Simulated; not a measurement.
# Br on Mg(0001), hcp start, 2x2 cell: work function, bands and core levels, part 3 of 4

Wanted: core-level shifts and unfolded surface bands for Br on Mg(0001), hcp start, 2x2 cell.

DFT, PBE, plane-wave PAW, default files, scalar-relativistic.

So far, work function, upper face (eV): step 2 (the clean face) 3.76; step 3 (relaxation) 4.17.

### Step 4. Layer-resolved bands, DOS and potential (continued)

A(k,E), middle over k along the path and E. Zero: Fermi level.

Ten even steps from '_' (0.00 eV⁻¹) to '@' (1.59 eV⁻¹), each cell a mean:
```
::..--::::==..______________________::..............::--::::
::====--++--..______________________..::....::........::----
++==--++++..______________________....::::::....::::------==
--::==++::..______..____________..____..--::..::......--::--
::--==--__..__________........________..==::::........--==::
::==++::__....______________________......--::::::--==------
****--....____....________________....__..::::------::..==++
@@--::____..____....__________....______..::::........--==@@
----....____..______............______..__::--::::----==**==
..::......____..________..__________..____..----====****::__
__..::......____..______________....____....::####**--..____
____::::......____..............______......--......________
______::........____________________......::::______________
______..::..........____________........::::________________
________::::::..__................__....::..________________
__________::..........________....::..::..__________________
__________..::..........::::........::::____________________
____________..--....__________....::::______________________
______________..--::..........::--::________________________
__________________::------------..__________________________
______________________......________________________________
____________________________________________________________
```
Columns: k along the path (Å⁻¹) from 0 to 3.11; rows upwards: E (eV) from -7.7 to 3.60.

A(k,E), bottom over k along the path and E. Zero: Fermi level.

Ten even steps from '0' (0.00 eV⁻¹) to '9' (1.65 eV⁻¹), each cell a mean:
```
324244101221111221232222223643
354463210112222100232132222453
554851121000000012222324445444
337631002211011221014323322323
355311100122222100014331111453
464211100000110000112432234454
973121111000000001111334432259
842112111110001111012232222568
231201200121112111121243456553
122110121001110001211236556410
012111012100000122002135542000
002211101222222210021231100000
000221110011111001211310000000
000132112100000112113200000000
000022211111111111222100000000
000002222111111112231000000000
000000222122222112310000000000
000000023311111232100000000000
000000002233333221000000000000
000000000122222200000000000000
000000000000110000000000000000
000000000000000000000000000000
```
Columns: k along the path (Å⁻¹) from 0 to 3.11; rows upwards: E (eV) from -7.7 to 3.60.

Peaks of A(k,E) at the labelled points: for each region the eleven nearest the zero at most, each over 6 % of that point's highest, less those above the energy where the solved bands run out; weight and spread sum the levels within three half widths or 0.3 eV, so near peaks share levels. Peaks of the spectral function, the first 40 of 93 rows:

```csv
point,weight on,E (eV),A (1/eV),weight near the peak,rms spread of levels (eV)
K,total,-4.6,0.496,0.318,0.158
K,total,-3.94,0.471,0.264,0.063
K,total,-0.26,5.073,3.08,0.092
K,total,0.38,4.626,2.828,0.096
K,total,1.6,2.178,1.173,0.071
K,total,2.24,3.178,1.979,0.15
K,total,3.2,1.813,1.354,0.198
K,top,-4.6,0.476,0.317,0.158
K,top,-3.94,0.444,0.263,0.063
K,top,-2.76,0.196,0.148,0.19
K,top,-0.26,0.568,0.375,0.187
K,top,0.38,1.34,0.87,0.093
K,top,1.58,0.69,0.393,0.075
K,top,2.22,0.832,0.507,0.155
K,top,3.18,0.493,0.376,0.192
K,middle,-0.26,2.495,1.554,0.056
K,middle,0.36,0.99,0.542,0.119
K,middle,1.58,0.68,0.369,0.079
K,middle,2.24,1.197,0.744,0.132
K,middle,3.2,0.53,0.401,0.2
K,bottom,-0.26,2.007,1.148,0.041
K,bottom,0.36,2.297,1.416,0.086
K,bottom,1.6,0.811,0.411,0.057
K,bottom,2.24,1.154,0.726,0.161
K,bottom,3.22,0.794,0.576,0.201
Γ,total,-6.62,1.724,0.988,0
Γ,total,-5.94,1.694,0.942,0
Γ,total,-4.92,1.366,0.751,0
Γ,total,-3.98,1.276,0.909,0.133
Γ,total,-2.56,1.406,0.834,0
Γ,total,-1.02,1.092,0.951,0.263
Γ,total,-0.5,0.663,0.842,0.255
Γ,total,0.72,0.41,0.976,0.263
Γ,total,1.32,1.39,0.84,0.089
Γ,total,2.96,1.676,1.027,0.1
Γ,top,-6.62,0.292,0.149,0
Γ,top,-5.94,0.586,0.34,0
Γ,top,-4.92,0.446,0.232,0
Γ,top,-4.24,0.577,0.469,0.145
Γ,top,-2.56,0.376,0.219,0
```

The DOS has structure finer than the step of the table below, so its rows give means over 1 eV, whole bins alone (the curve runs from -17.9 to 4.12 eV). Peaks (eV: height): total -4.4: 11.7, -0.8: 10.8, 2.3: 11.7, 2.9: 11.6; Mg 3s -3.8: 5.48, -2.9: 5.02, -2.5: 5.19, -1.7: 6.23; Mg 3p* -0.2: 6.29, 1.6: 9.10, 2.3: 9.72, 2.9: 10.5; Br 4p -4.4: 7.40; Br 4s -15.9: 6.62.

* holds the states left over by the projection beside any projected weight of its own. Table of DOS by E, zero at the Fermi level; means over each step; values in states/eV/cell:

```csv
E (eV),total,Mg 3s,Mg 3p*,Br 4p,Br 4s
-17,0,0,0,0,0
-16,2.00,0.0905,3.9e-5,0.00361,1.90
-15,0.00114,5.2e-5,0,0,0.00108
-14,0,0,0,0,0
-13,0,0,0,0,0
-12,0,0,0,0,0
-11,0,0,0,0,0
-10,0,0,0,0,0
-9,0,0,0,0,0
-8,0,0,0,0,0
-7,0.211,0.205,9.6e-4,0.00351,9.3e-4
-6,2.40,2.18,0.0227,0.176,0.0182
-5,5.25,3.33,0.0957,1.79,0.0287
-4,6.98,3.84,0.269,2.86,0.00193
-3,5.10,4.11,0.560,0.430,0.00427
-2,6.43,4.76,1.43,0.237,0.00955
-1,6.92,3.42,3.36,0.132,0.00741
0,7.31,2.19,5.03,0.0878,0.00619
1,7.83,2.32,5.44,0.0671,0.00444
2,9.73,1.59,8.08,0.0534,0.00379
3,9.63,0.978,8.60,0.0434,0.00325
```

Sums over each group's atoms; a table of it gives point samples, which can step over narrow peaks. Table of DOS of the group by E, zero at the Fermi level; values in states/eV:

```csv
E (eV),other layers: Mg 3s,layer 3: Mg 3s,layer 2: Mg 3s,layer 1: Mg 3s,adsorbate: Br 4p,adsorbate: Br 4s
-17,0,0,0,0,0,0
-16,2.2e-6,3.7e-5,6.8e-4,0.193,0.00772,4.06
-15,0,0,0,0,0,0
-14,0,0,0,0,0,0
-13,0,0,0,0,0,0
-12,0,0,0,0,0,0
-11,0,0,0,0,0,0
-10,0,0,0,0,0,0
-9,0,0,0,0,0,0
-8,0,0,0,0,0,0
-7,9.8e-4,0.00346,0.00369,0.00123,1.5e-4,4.3e-5
-6,0.255,0.547,0.546,0.364,0.0979,0.0131
-5,0.707,0.977,0.987,1.18,1.43,0.0281
-4,0.952,1.08,1.16,0.281,1.29,8.8e-4
-3,1.45,1.15,1.27,0.962,0.439,0.00345
-2,1.19,0.824,0.969,1.04,0.215,0.00625
-1,0.908,0.868,0.831,0.941,0.0936,0.00277
0,0.653,0.669,0.684,0.682,0.0846,0.00607
1,0.835,0.767,0.721,0.868,0.0773,0.00680
2,0.366,0.387,0.430,0.360,0.0493,0.00369
3,0.222,0.122,0.129,0.299,0.0482,0.00425
```

This run's widths, added to any smearing of the DOS itself: Gaussian 0.6 eV, Lorentzian 0.1 eV plus 0.05 an eV of depth. Intensity against binding energy, zero at the Fermi level; values in % of the maximum within 13 eV:

```csv
binding energy (eV),21.2 eV,100 eV,1486.7 eV,5950 eV,8047.8 eV
-1,0.421,0.960,0.679,0.726,0.753
0,3.28,16.2,7.52,7.45,7.67
1,7.22,31.0,17.7,18.1,18.7
2,10.9,32.7,23.8,24.9,25.7
3,18.9,34.5,29.5,30.6,31.2
4,71.2,74.8,74.5,74.8,75.0
5,53.5,61.3,58.4,59.5,60.0
6,9.55,17.7,15.1,16.2,16.7
7,1.88,3.53,3.07,3.35,3.49
8,0.769,1.27,1.14,1.33,1.42
9,0.446,0.855,0.758,0.988,1.09
10,0.294,0.740,0.645,0.949,1.08
11,0.209,0.784,0.670,1.10,1.29
12,-,1.01,0.847,1.53,1.82
13,-,1.61,1.34,2.56,3.09
14,-,3.51,2.89,5.75,6.98
15,-,14.3,11.8,23.8,28.9
16,-,47.3,38.9,78.7,95.9
17,-,10.2,8.41,17.0,20.7
```

Maxima picked by a test of local sharpness, so broad peaks and shoulders can be missing; peaks within 0.45 eV of a curve's cut are left out. Valence peaks, by row:

```csv
photon energy (eV),binding energy (eV),height (% of the maximum within 13 eV),main shell,its share (%)
21.2,4.4,100,Br 4p,98.07
100,15.9,48.4,Br 4s,98.6
100,4.4,100,Br 4p,81.74
100,1.7,34.09,Mg 3s,65.21
100,0.85,31.85,Mg 3s,52.91
1487,15.9,39.76,Br 4s,99.07
1487,4.4,100,Br 4p,87.07
5950,15.9,80.56,Br 4s,99.56
5950,4.4,100,Br 4p,85.82
8048,15.9,98.1,Br 4s,99.63
8048,4.4,100,Br 4p,85.1
```

The planar mean, electrostatic potential oscillates, so the rows of the table below give means over windows of 2.59 Å about each position, cut where the curve ends. Its maxima inside the range that stand out by 2 % of the span (Å: eV): 8.9: 0.885, 11.4: 0.999, 14.0: 1.01, 16.6: 0.348. Its minima: 7.5: -11.9, 10.1: -11.8, 12.7: -11.8, 15.4: -11.8, 17.3: -1.26.

From the Fermi level. Table of planar mean, electrostatic potential by z; means over each step:

```csv
z (Å),"planar mean, electrostatic potential (eV)"
1.29,3.83
3.88,3.74
6.47,-2.03
9.06,-4.13
11.65,-4.01
14.24,-4.01
16.84,-1.44
19.42,3.99
22.02,4.17
```

Shapes are the site's partial DOS without matrix elements, which overweights lines from ligand s bands. Intensity against emission energy less the core level's binding energy, zero at the Fermi level; read off at these points; values in % of the unpolarised maximum:

```csv
emission energy less the core level's binding energy (eV),Br K-beta valence,"Br K-beta valence, E along x","Br K-beta valence, E along y","Br K-beta valence, E along z",Br L3-N1,"Mg L2,3"
-17.0,1.43,1.37,1.37,1.56,46.4,0.268
-16.0,1.70,1.61,1.61,1.87,99.0,1.24
-15.0,2.00,1.92,1.92,2.17,56.2,0.381
-14.0,2.40,2.32,2.32,2.55,21.2,0.190
-13.0,2.95,2.87,2.87,3.12,10.2,0.186
-12.0,3.75,3.63,3.63,3.98,5.87,0.220
-11.0,4.92,4.75,4.75,5.27,3.82,0.287
-10.0,6.76,6.46,6.46,7.34,2.71,0.406
-9.0,9.82,9.28,9.28,10.9,2.07,0.642
-8.0,15.5,14.3,14.3,17.7,1.76,1.26
-7.0,27.0,24.5,24.5,32.1,1.90,6.13
-6.0,51.5,47.1,47.1,60.3,3.04,39.3
-5.0,88.6,88.7,88.7,88.5,3.42,66.2
-4.7,96.6,99.8,99.8,90.3,2.95,72.4
-4.4,99.9,106,106,88.2,2.42,72.0
-4.3,99.8,106,106,86.8,2.25,71.5
-4.0,95.8,103,103,81.0,1.87,75.7
-3.0,64.1,67.9,67.9,56.4,1.52,87.1
-2.0,38.8,39.6,39.6,37.1,1.66,91.3
-1.0,24.3,24.1,24.1,24.5,1.43,72.3
0.0,15.1,14.9,14.9,15.5,0.948,28.3
1.0,9.45,9.37,9.37,9.54,0.518,0.707
```

Sums over each group's atoms; left-over states aren't shared out by site. Site centres, by row:

```csv
group,element,shell,occupied states,centre of occupied part (eV),centre up to the window's top (eV)
adsorbate,Br,4s,1.978,-15.47,-15.33
adsorbate,Br,4p,5.679,-4.171,-3.938
layer 1,Mg,3s,5.443,-3.274,-1.91
layer 2,Mg,3s,5.893,-3.207,-2.22
layer 3,Mg,3s,5.936,-3.203,-2.232
other layers,Mg,3s,5.791,-2.937,-1.838
```

Window up to 4.1 eV. Shell moments, by row:

```csv
element,shell,occupied states an atom,centre of occupied part (eV),rms width of occupied part (eV),centre up to the window's top (eV),rms width up to the window's top (eV)
Br,4s,1.978,-15.47,2.267,-15.33,2.73
Br,4p,5.679,-4.171,1.001,-3.938,1.532
Mg,3s,1.442,-3.154,1.873,-2.048,2.685
Mg,3p*,0.5153,-1.158,1.063,1.759,1.86
```

Recipe: projected DOS times atomic cross section and asymmetry factor (unpolarised light, 45° from the beam), occupied states only, Fermi edge at 300 K, a Lorentzian width of 0.1 eV growing by 0.05 eV per eV of binding energy, and a resolution of 0.6 eV. Each atom is damped by exp[−depth/(λ cos θ)], θ = 45° from the normal, λ from the universal curve. Curves are cut 10 eV under the photon energy, above any shell that the free atom's threshold puts out of reach, or at the lower edge of the window: 11.2 eV at 21.2 eV, 17.9 eV at 100 eV, 17.9 eV at 1486.7 eV, 17.9 eV at 5950 eV and 17.9 eV at 8047.8 eV. A star in tables and legends marks shells that hold the states left over by the projection (21.1 % of the filled ones), a stand-in for orbitals that the files don't project on. Matrix elements of the solid and inelastic losses aren't modelled, nor non-dipole terms, which matter above 3 keV.

How the area divides among the shells (%):

```csv
shell,21.2 eV,100 eV,1486.7 eV,5950 eV,8047.8 eV
Br 4s,0.0,23.7,23.2,37.9,42.4
Br 4p,92.4,39.2,49.6,39.2,35.7
Mg 3s,6.6,30.5,26.5,22.7,21.7
Mg 3p*,1.0,6.6,0.8,0.2,0.1
```

Regions along c: top from 14.1 to 21.4 Å, middle from 10.5 to 14.1 Å, bottom from 3.5 to 10.5 Å.

States with weight above 0.08 nearest the zero at K of the zone, within the window kept, -6.6 to 3.6 eV (levels that the program groups as degenerate share a row):

```csv
E (eV),"weight, total","weight, top","weight, middle","weight, bottom"
-0.67,0.17,0.13,0.03,0.01
-0.30,0.98,0.11,0.48,0.39
-0.26,0.99,0.10,0.68,0.21
-0.25,0.94,0.04,0.36,0.54
0.34,0.80,0.27,0.14,0.39
0.38,0.99,0.06,0.16,0.77
0.41,0.75,0.46,0.15,0.14
0.68,0.25,0.05,0.09,0.11
1.43,0.26,0.10,0.11,0.05
1.60,0.91,0.29,0.26,0.36
```

States with weight above 0.08 nearest the zero at Γ of the zone, within the window kept, -6.6 to 3.6 eV (levels that the program groups as degenerate share a row):

```csv
E (eV),"weight, total","weight, top","weight, middle","weight, bottom"
-4.26,0.13,0.13,0.00,0.00
-3.97,0.64,0.20,0.19,0.25
-2.56,0.83,0.22,0.19,0.42
-1.17,0.10,0.03,0.03,0.05
-1.02,0.54,0.15,0.15,0.23
-0.49,0.30,0.10,0.09,0.11
0.69,0.13,0.04,0.03,0.06
1.32,0.82,0.26,0.15,0.39
2.62,0.09,0.04,0.01,0.03
2.95,0.94,0.27,0.12,0.40
```

States with weight above 0.08 nearest the zero at M of the zone, within the window kept, -6.6 to 3.6 eV (levels that the program groups as degenerate share a row):

```csv
E (eV),"weight, total","weight, top","weight, middle","weight, bottom"
-1.71,0.33,0.01,0.14,0.17
-1.17,0.30,0.06,0.05,0.18
-1.13,0.63,0.31,0.13,0.20
-1.05,0.63,0.08,0.15,0.40
-1.02,0.15,0.05,0.03,0.07
-0.49,0.23,0.06,0.10,0.08
0.18,0.33,0.13,0.10,0.10
0.28,0.62,0.12,0.21,0.30
0.51,0.61,0.22,0.22,0.18
0.69,0.29,0.07,0.10,0.12
```

The largest force component on a free atom is 0.016 eV/Å, so the atoms are at rest for these settings too. At the Fermi level the DOS is 8.24 states/eV a cell.

Measured cost of this study's runs, whether or not they are used above (PBE, cutoff 420 eV), on shared hosts:

| run | formula | atoms | k-mesh | hardware | runs | wall time |
| --- | --- | --- | --- | --- | --- | --- |
| relaxation of atoms and DOS | Mg | 4 | 18×18×1 | 8 threads of Intel Xeon Platinum 8375C at 2.90GHz (Ice Lake) | 1 | 3.1 s |
| relaxation of atoms | Mg16Br | 17 | 6×6×1 | 8 threads of Intel Xeon Platinum 8375C at 2.90GHz (Ice Lake) | 1 | 42 s |
| SCF, states at listed k-points and DOS | Mg16Br | 17 | 6×6×1 | 8 threads of Arm Neoverse V2 | 1 | 82 s |
| SCF | Mg16Br | 17 | 6×6×1 | 8 threads of Arm Neoverse V2 | 1 | 23 s |
| SCF | Mg15AlBr | 17 | 6×6×1 | 8 threads of Arm Neoverse V2 | 3 | 22 s each |

(Part 3 of 4 ends here.)

[Logs are printed without paths, hosts, clocks, repeated set-up lines and the standing remarks that a program may print on its own settings, such as how far it seeks lower states.]

[Hosts, paths, dates, database ids (printed as entryN), source tags and the programs' standing remarks are cut or masked in the printed files.]

[Maps of the electrostatic potential energy from the program leave out the sawtooth potential of an applied field or a dipole correction, so their vacuum need not be flat; work functions include it.]
